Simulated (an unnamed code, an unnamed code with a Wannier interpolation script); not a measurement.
## CdBr2 (P6_3mc): what limits a Wannier interpolation of GW

Aim: vary the Wannier model and the GW settings for CdBr2 (P6_3mc) and see what the interpolated bands lose.

Calculated with the unnamed code; maximally localised Wannier functions, LDA, plane waves, PAW.

The database entry behind the starting cell has ideal inner coordinates that were not refined, so it need not match the best structure at ambient conditions.

## (1) The structure

Symmetry: P6_3mc, No. 186, hexagonal system. The conventional cell has a = 3.985 Å, b = 3.985 Å, c = 12.561 Å, α = 90.00°, β = 90.00°, γ = 120.00°. Nearest to Cd lie 6 Br at 2.79 Å. Nearest to Br lie 3 Cd at 2.79 Å. Nearest to Br lie 3 Cd at 2.79 Å. Farther neighbours and most contacts between anions are not listed.

The cell and positions come from the Crystallography Open Database and are kept as given unless a step says otherwise. The default PAW set here is soft_2. Its files were made with PBE.

## (2) Wannier model on 12×12×4

Localised functions give a small Hamiltonian that interpolates between mesh points at no cost.

File input.yaml:

```yaml
crystal:
  lattice:
    - [3.985, 0.0, 0.0]
    - [-1.9925, 3.4511112341, 0.0]
    - [0.0, 0.0, 12.561]
  atoms:
    - { symbol: Cd, position: [0.3333333333, 0.6666666667, 0.375] }
    - { symbol: Cd, position: [0.6666666667, 0.3333333333, 0.875] }
    - { symbol: Br, position: [0.3333333333, 0.6666666667, 0.0] }
    - { symbol: Br, position: [0.6666666667, 0.3333333333, 0.5] }
    - { symbol: Br, position: [0.0, 0.0, 0.25] }
    - { symbol: Br, position: [0.0, 0.0, 0.75] }
kpoints:
  mp_grid: { grid: [6, 6, 2] }
hamiltonian:
  xc: lda
scf:
  occupations: { method: fixed }
  n_extra_bands: 91
output:
  wannier:
    kmesh: [12, 12, 4]
    projections: [{ species: Br, l: p, shell: 4 }, { species: Cd, l: s, shell: 5 }]
    minimise: true
    write_hr: true
    seedname: w
    conv_tol: 1.0e-07
    max_iter: 4000
    disentanglement:
      window: [0.08, 10.08]
      frozen_window: [0.08, 7.08]
      conv_tol: 1.0e-08
```

Launch:

```sh
$ dft run input.yaml --threads 3 --pin off --max-ram 92160MiB --backend cuda --events-out ev --progress --plain --runs-dir out --devices 1 --max-vram 13GiB
```

Numbers of over 12 decimals in the logs are rounded to 6 here.

Output:

```text
scf.n_extra_bands = 91 over 34 filled bands (N_el = 68.0): the run solves 125 bands
GPUs: using 1 of 1 available (devices: 1).
Engine: dft, x86_64-unknown-linux-gnu
Pseudopotentials: kind: paw
Pseudopotential: Cd, paw, valence charge 20, recommended cutoff 420 eV (normal), Cd.paw
Pseudopotential: Br, paw, valence charge 7, recommended cutoff 420 eV (normal), Br.paw
Functional definition: SPW92
  exchange = slater_x
  correlation = pw_c
device memory: the entry about to start is reckoned to put 4.6 GiB on a device that reports 44.1 GiB free (of which the cap on the GPU budget leaves the run 13.0 GiB)
GPU FFT provider: cuFFT
GPU libraries: cuBLAS 13.8.2, cuFFT 12.4.0, cuSOLVER 12.3.4
Crystal: 6 atoms, lattice volume = 172.747 Å³
Basis set: ecut = 420 eV, 3401 PW (Γ)
Bands: 125, of which v1, the nominal top of the filled ones, is band 34 counted from 1 (33 counted from 0)
Symmetry: 12 space group operations
Space group: P63mc (ITA 186), of the structure as read, at distance tolerance 5.6e-5 Å
k-points: 14 of 72
Non-local potential: Cd, projectors of the file, l = 0: 3, l = 1: 2, l = 2: 2, l = 3: 1
Non-local potential: Br, projectors of the file, l = 0: 2, l = 1: 2, l = 2: 2
PAW form: soft (Blöchl's): semilocal exchange-correlation on the pseudo side does not see the compensation charge
PAW frozen core: Cd, regenerated for the run's functional, and the local potential with it (the file was generated under x = pbe(κ = 0.804, μ = 0.219515), c = pbe(β = 0.066725))
PAW frozen core: Br, regenerated for the run's functional, and the local potential with it (the file was generated under x = pbe(κ = 0.804, μ = 0.219515), c = pbe(β = 0.066725))
PAW one-centre angular grid: Cd, 590 points (default); XC on 64 Gauss nodes
PAW one-centre angular grid: Br, 110 points (default); XC on 64 Gauss nodes
Initial density: superposition of atomic densities (neutral atoms: chi_scale 0, normalization atom), corrected by the library's trained network
Initial wavefunctions: pseudopotential atomic-orbital guess
GPU buffer pool allocated for 65610 grid points (all kernels)
GPU transforms: local potential and band sums: pruned to the plane-wave sphere, on 25×27×90
Functional: x = slater, c = lda
SCF iter   1: F=—  HF=-27016.076858 eV  |F-HF|=—  |Δ(HF+E_count)|=         —  Δρ=6.56e-3  dr2=5.24e-2  ethr=1.77e-3  ⟨swp⟩=4.9  Hψ=5685  notcnv=0  defer=1246
preconditioner: auto → Resta (q_TF=auto, 2.336 Å⁻¹)  ε∞=1.6  [insulator: Δε(μ)=2.495 eV  Ē_g=27.196 eV  n_scr=38 (ndim 8)  ℏωp=20.4 eV  f_vac=0.087  ε∞_Penn≈1.6]
SCF iter   2: F=—  HF=-27016.062330 eV  |F-HF|=—  |Δ(HF+E_count)|=   1.45e-2  Δρ=2.38e-3  dr2=5.62e-3  ethr=7.71e-5  ⟨swp⟩=2.0  Hψ=2352  notcnv=0  defer=1246
SCF iter   3: F=—  HF=-27016.062308 eV  |F-HF|=—  |Δ(HF+E_count)|=   2.21e-5  Δρ=9.70e-4  dr2=9.59e-4  ethr=8.26e-6  ⟨swp⟩=2.4  Hψ=855  notcnv=0  defer=1246
SCF iter   4: F=—  HF=-27016.062415 eV  |F-HF|=—  |Δ(HF+E_count)|=   1.07e-4  Δρ=1.95e-4  dr2=9.48e-5  ethr=1.41e-6  ⟨swp⟩=2.1  Hψ=866  notcnv=0  defer=1240
SCF iter   5: F=—  HF=-27016.062377 eV  |F-HF|=—  |Δ(HF+E_count)|=   3.79e-5  Δρ=3.76e-5  dr2=2.29e-6  ethr=1.39e-7  ⟨swp⟩=2.1  Hψ=854  notcnv=0  defer=1210
SCF iter   6: F=—  HF=-27016.062378 eV  |F-HF|=—  |Δ(HF+E_count)|=   6.69e-7  Δρ=1.03e-5  dr2=1.37e-7  ethr=3.36e-9  ⟨swp⟩=2.0  Hψ=833  notcnv=0  defer=1210
SCF iter   7: F=-27016.062378 eV  HF=-27016.062378 eV  |F-HF|=1.67e-9  |Δ(HF+E_count)|=   8.27e-8  Δρ=1.85e-6  dr2=3.47e-9  ethr=1.47e-10  ⟨swp⟩=12.8  Hψ=13864  notcnv=0
SCF 1 converged in 7 iterations: F = -27016.062378 eV  dr2 = 3.47e-9
[...]
device memory: the entry about to start is reckoned to put 5.6 GiB (of the 5.8 GiB reckoned in all, the device holds 0.1 GiB already) on a device that reports 46.8 GiB free (of which the cap on the GPU budget leaves the run 12.9 GiB)
NSCF: frozen V_eff on 14 k-points
[...]
device memory: the entry about to start is reckoned to put 4.5 GiB on a device that reports 46.9 GiB free (of which the cap on the GPU budget leaves the run 13.0 GiB)
NSCF: frozen V_eff on 60 k-points
the Wannier pass solved 60 of the 576 points of its mesh, and has the states at the others by symmetry: states obtained by the crystal's operations at points that were solved too leave a residual of 6.27e-13 eV (read by the count's bands and the next), within 4.76e-6 eV
SCF converged after 7 iterations
Free energy (F): -27016.062378 eV
Harris-Foulkes:  -27016.062378 eV  (|F-HF|=1.67e-9)
Internal energy: -27016.062378 eV  (E = F + TS)
E sigma→0 (E₀):  -27016.062378 eV
Fermi energy:    3.950693 eV
--- Per-component energies (eV) ---
  E_band       = -1151.918269
  E_kinetic    = 1542.786213
  E_local      = -10349.329333  (includes V_loc(G=0)·N_el)
  E_nonlocal   = 371.677301
  E_hartree    = 4638.826272
  E_xc         = -1392.833028
  E_vxc        = -858.306890  (∫ρ·V_xc dr)
  E_paw        = -16540.906406  (= ΣΔE_a)
  E_vpaw       = -1136.400175  (= ΣTr[D̂ρ^β])
  E_aug_tail   = 0.000022  (compensation charges beyond the density's cutoff)
  E_ewald      = -5288.642602
  E_core_change = 2.359183  (= ΣΔE_core)
  E_smearing   = -0.000000  (= −TS)
  E_closure    = -0.000000  (closes the sum)
  Σ components = -27016.062378   (vs F -27016.062378, Δ=0.00e0)
--- Band table (eV; the first three rows and the last of 14) ---
  k-point 0: bands = [... 30 lower, 3.8132, 3.8132, 3.9507, 3.9507, 6.4791, 7.8300, 9.0164, 9.0733, ... 87 higher]
  k-point 1: bands = [... 30 lower, 3.8920, 3.8920, 3.8920, 3.8920, 7.1664, 7.1664, 9.0822, 9.0822, ... 87 higher]
  k-point 2: bands = [... 30 lower, 3.3083, 3.7529, 3.8891, 3.9467, 7.4512, 8.0271, 9.8306, 9.9757, ... 87 higher]
  k-point 13: bands = [... 30 lower, 3.4605, 3.4605, 3.4669, 3.4669, 8.1107, 8.1107, 11.1079, 11.1079, ... 87 higher]
Wannier search: line search 1 of at most 4000: gauge-dependent spread (as the search counts it) 0.4417396 Å², largest recent change 2.6e-1 Å² and fall left 4.2e-5 Å² against conv_tol 1.0e-7 Å², 0 stops escaped
```

Wall time 33 s (1 × NVIDIA H100 80GB HBM3 (shared by 6 runs) with 3 threads of AMD EPYC 7R13 (Zen 3), shared host); peak memory 2.2 GiB; 47 s of CPU time.

The column dr2 measures how far the density is from self-consistency, as an energy; F and HF (Harris–Foulkes) agree once it is small.

This step gave:

```yaml
gauge_invariant_spread: 31.72 Å²
diagonal_spread: 0.01326 Å²
off_diagonal_spread: 0.4127 Å²
total_spread: 32.15 Å²
least_projectability: 0.4957
localisation_steps: 31
disentanglement_steps: 50
r_m_s_interpolation_error: 5.27e-5 eV
r_m_s_error_near_the_gap: 6.20e-5 eV
```

Near the gap the model misses directly solved bands by 0.1 meV r.m.s. and by 1 meV at most in the window tested. This tests the starting bands, not the corrections carried with them.

## (3) Wannier model on 6×6×2

Changes to input.yaml since step 2:

```diff
@@ -21,3 +21,3 @@
   wannier:
-    kmesh: [12, 12, 4]
+    kmesh: [6, 6, 2]
     projections: [{ species: Br, l: p, shell: 4 }, { species: Cd, l: s, shell: 5 }]
```

Output:

```text
[...]
GPUs: using 1 of 1 available (devices: 1).
[...]
GPU FFT provider: cuFFT
GPU libraries: cuBLAS 13.8.2, cuFFT 12.4.0, cuSOLVER 12.3.4
Crystal: 6 atoms, lattice volume = 172.747 Å³
Basis set: ecut = 420 eV, 3401 PW (Γ)
Bands: 125, of which v1, the nominal top of the filled ones, is band 34 counted from 1 (33 counted from 0)
Symmetry: 12 space group operations
[...]
k-points: 14 of 72
[...]
GPU buffer pool allocated for 65610 grid points (all kernels)
[...]
SCF iter   1: F=—  HF=-27016.076858 eV  |F-HF|=—  |Δ(HF+E_count)|=         —  Δρ=6.56e-3  dr2=5.24e-2  ethr=1.77e-3  ⟨swp⟩=4.9  Hψ=5685  notcnv=0  defer=1246
[...]
SCF iter   7: F=-27016.062378 eV  HF=-27016.062378 eV  |F-HF|=1.67e-9  |Δ(HF+E_count)|=   8.27e-8  Δρ=1.85e-6  dr2=3.47e-9  ethr=1.47e-10  ⟨swp⟩=12.8  Hψ=13864  notcnv=0
SCF 1 converged in 7 iterations: F = -27016.062378 eV  dr2 = 3.47e-9
[...]
NSCF: frozen V_eff on 14 k-points
[...]
SCF converged after 7 iterations
Free energy (F): -27016.062378 eV
[...]
Internal energy: -27016.062378 eV  (E = F + TS)
E sigma→0 (E₀):  -27016.062378 eV
Fermi energy:    3.950693 eV
[...]
--- Band table (eV; the first three rows and the last of 14) ---
  k-point 0: bands = [... 30 lower, 3.8132, 3.8132, 3.9507, 3.9507, 6.4791, 7.8300, 9.0164, 9.0733, ... 87 higher]
  k-point 1: bands = [... 30 lower, 3.8920, 3.8920, 3.8920, 3.8920, 7.1664, 7.1664, 9.0822, 9.0822, ... 87 higher]
  k-point 2: bands = [... 30 lower, 3.3083, 3.7529, 3.8891, 3.9467, 7.4512, 8.0271, 9.8306, 9.9757, ... 87 higher]
  k-point 13: bands = [... 30 lower, 3.4605, 3.4605, 3.4669, 3.4669, 8.1107, 8.1107, 11.1079, 11.1079, ... 87 higher]
[...]
```

Run time: 23 s. Hardware: 1 × NVIDIA H100 80GB HBM3 (shared by 6 runs) with 3 threads; peak memory 1.1 GiB.

This step gave:

```yaml
gauge_invariant_spread: 30.18 Å²
diagonal_spread: 0.02497 Å²
off_diagonal_spread: 0.5989 Å²
total_spread: 30.80 Å²
least_projectability: 0.4957
localisation_steps: 28
disentanglement_steps: 21
r_m_s_interpolation_error: 0.001678 eV
r_m_s_error_near_the_gap: 0.001856 eV
```

Near the gap the model misses directly solved bands by 1.9 meV r.m.s. and by 10 meV at most in the window tested. This tests the starting bands, not the corrections carried with them.

Frozen up to 3.13 eV; above it the model need not follow the bands. The electronic bands at the labelled points (eV, zero at the valence-band top; v1 is the highest filled band, c1 the lowest empty one):

```csv
point,v4,v3,v2,v1,c1,c2
Γ,-0.14,-0.14,0.00,0.00,2.53,3.88
halfway,-0.89,-0.26,-0.06,-0.02,3.85,4.09
M,-0.51,-0.36,-0.14,-0.06,3.34,3.69
halfway,-0.61,-0.59,-0.25,-0.23,3.81,4.02
K,-0.92,-0.54,-0.54,-0.14,4.21,4.21
halfway,-0.56,-0.52,-0.37,-0.06,4.05,4.21
Γ,-0.14,-0.14,0.00,0.00,2.53,3.88
halfway,-0.11,-0.11,-0.02,-0.02,2.74,3.68
A,-0.06,-0.06,-0.06,-0.06,3.22,3.22
halfway,-0.35,-0.34,-0.13,-0.13,3.97,3.97
L,-0.40,-0.40,-0.20,-0.20,3.57,3.57
halfway,-0.64,-0.64,-0.26,-0.26,3.93,3.94
H,-0.49,-0.49,-0.48,-0.48,4.16,4.16
halfway,-0.67,-0.67,-0.12,-0.12,4.13,4.13
A,-0.06,-0.06,-0.06,-0.06,3.22,3.22
jump to L,-0.40,-0.40,-0.20,-0.20,3.57,3.57
halfway,-0.50,-0.31,-0.23,-0.10,3.42,3.67
M,-0.51,-0.36,-0.14,-0.06,3.34,3.69
jump to H,-0.49,-0.49,-0.48,-0.48,4.16,4.16
halfway,-0.78,-0.51,-0.51,-0.24,4.18,4.18
K,-0.92,-0.54,-0.54,-0.14,4.21,4.21
```

The same for Kohn-Sham, solved directly:

```csv
point,v4,v3,v2,v1,c1,c2
Γ,-0.14,-0.14,0.00,0.00,2.53,3.88
M,-0.51,-0.36,-0.14,-0.06,3.34,3.68
K,-0.92,-0.54,-0.54,-0.14,4.21,4.21
Γ,-0.14,-0.14,0.00,0.00,2.53,3.88
A,-0.06,-0.06,-0.06,-0.06,3.22,3.22
L,-0.40,-0.40,-0.20,-0.20,3.57,3.57
H,-0.49,-0.49,-0.48,-0.48,4.16,4.16
A,-0.06,-0.06,-0.06,-0.06,3.22,3.22
L,-0.40,-0.40,-0.20,-0.20,3.57,3.57
M,-0.51,-0.36,-0.14,-0.06,3.34,3.68
H,-0.49,-0.49,-0.48,-0.48,4.16,4.16
K,-0.92,-0.54,-0.54,-0.14,4.21,4.21
```

## (4) A faulty Wannier input

Changes to input.yaml since step 3:

```diff
@@ -22,3 +22,3 @@
     kmesh: [6, 6, 2]
-    projections: [{ species: Br, l: p, shell: 4 }, { species: Cd, l: s, shell: 5 }]
+    projections: [{ species: Cd, l: s, shell: 5 }]
     minimise: true
```

Output:

```text
scf.n_extra_bands = 91 over 34 filled bands (N_el = 68.0): the run solves 125 bands
GPUs: using 1 of 1 available (devices: 1).
Engine: dft, x86_64-unknown-linux-gnu
Pseudopotentials: kind: paw
Pseudopotential: Cd, paw, valence charge 20, recommended cutoff 420 eV (normal), Cd.paw
Pseudopotential: Br, paw, valence charge 7, recommended cutoff 420 eV (normal), Br.paw
Functional definition: SPW92
  exchange = slater_x
  correlation = pw_c
device memory: the entry about to start is reckoned to put 4.6 GiB on a device that reports 47.9 GiB free (of which the cap on the GPU budget leaves the run 13.0 GiB)
GPU FFT provider: cuFFT
GPU libraries: cuBLAS 13.8.2, cuFFT 12.4.0, cuSOLVER 12.3.4
Crystal: 6 atoms, lattice volume = 172.747 Å³
Basis set: ecut = 420 eV, 3401 PW (Γ)
Bands: 125, of which v1, the nominal top of the filled ones, is band 34 counted from 1 (33 counted from 0)
Symmetry: 12 space group operations
Space group: P63mc (ITA 186), of the structure as read, at distance tolerance 5.6e-5 Å
k-points: 14 of 72
Non-local potential: Cd, projectors of the file, l = 0: 3, l = 1: 2, l = 2: 2, l = 3: 1
Non-local potential: Br, projectors of the file, l = 0: 2, l = 1: 2, l = 2: 2
PAW form: soft (Blöchl's): semilocal exchange-correlation on the pseudo side does not see the compensation charge
PAW frozen core: Cd, regenerated for the run's functional, and the local potential with it (the file was generated under x = pbe(κ = 0.804, μ = 0.219515), c = pbe(β = 0.066725))
[...]
NSCF: frozen V_eff on 17 k-points
the Wannier pass solved 17 of the 72 points of its mesh, and has the states at the others by symmetry: states obtained by the crystal's operations at points that were solved too leave a residual of 6.99e-13 eV (read by the count's bands and the next), within 6.67e-6 eV
SCF converged after 7 iterations
Free energy (F): -27016.062378 eV
Harris-Foulkes:  -27016.062378 eV  (|F-HF|=1.67e-9)
Internal energy: -27016.062378 eV  (E = F + TS)
E sigma→0 (E₀):  -27016.062378 eV
Fermi energy:    3.950693 eV
--- Per-component energies (eV) ---
  E_band       = -1151.918269
  E_kinetic    = 1542.786213
  E_local      = -10349.329333  (includes V_loc(G=0)·N_el)
  E_nonlocal   = 371.677301
  E_hartree    = 4638.826272
  E_xc         = -1392.833028
  E_vxc        = -858.306890  (∫ρ·V_xc dr)
  E_paw        = -16540.906406  (= ΣΔE_a)
  E_vpaw       = -1136.400175  (= ΣTr[D̂ρ^β])
  E_aug_tail   = 0.000022  (compensation charges beyond the density's cutoff)
  E_ewald      = -5288.642602
  E_core_change = 2.359183  (= ΣΔE_core)
  E_smearing   = -0.000000  (= −TS)
  E_closure    = -0.000000  (closes the sum)
  Σ components = -27016.062378   (vs F -27016.062378, Δ=0.00e0)
--- Band table (eV; the first three rows and the last of 14) ---
  k-point 0: bands = [... 30 lower, 3.8132, 3.8132, 3.9507, 3.9507, 6.4791, 7.8300, 9.0164, 9.0733, ... 87 higher]
  k-point 1: bands = [... 30 lower, 3.8920, 3.8920, 3.8920, 3.8920, 7.1664, 7.1664, 9.0822, 9.0822, ... 87 higher]
  k-point 2: bands = [... 30 lower, 3.3083, 3.7529, 3.8891, 3.9467, 7.4512, 8.0271, 9.8306, 9.9757, ... 87 higher]
  k-point 13: bands = [... 30 lower, 3.4605, 3.4605, 3.4669, 3.4669, 8.1107, 8.1107, 11.1079, 11.1079, ... 87 higher]
WARN: one of the run's output files is refused, and neither it nor the files that depend on it are written in full: <dir> frozen window holds 13 > num_wann = 2 bands at ik = 0 (ik counts from 0, the k-points of the .win, .mmn and .eig files from 1)
```

Run time: 16 s. Hardware: 1 × NVIDIA H100 80GB HBM3 (shared by 6 runs) with 3 threads; peak memory 1.1 GiB.

The run ended with an error after its SCF cycle had converged; no result of it is taken.

The fault put into this input: trial orbitals that do not span the target bands.

(Part 1 of 2 ends here.)

[Paths, hosts, dates, memory and timing lines, banners, echoed tables and standing remarks are left out of the program output.]

[Logs are printed without paths, hosts, clocks, repeated set-up lines and the standing remarks that a program may print on its own settings, such as how far it seeks lower states.]

[Runs of the session that timed out or met a known fault of the program may be left out.]

[Hosts, paths, dates, database ids (printed as entryN), source tags and the programs' standing remarks are cut or masked in the printed files.]
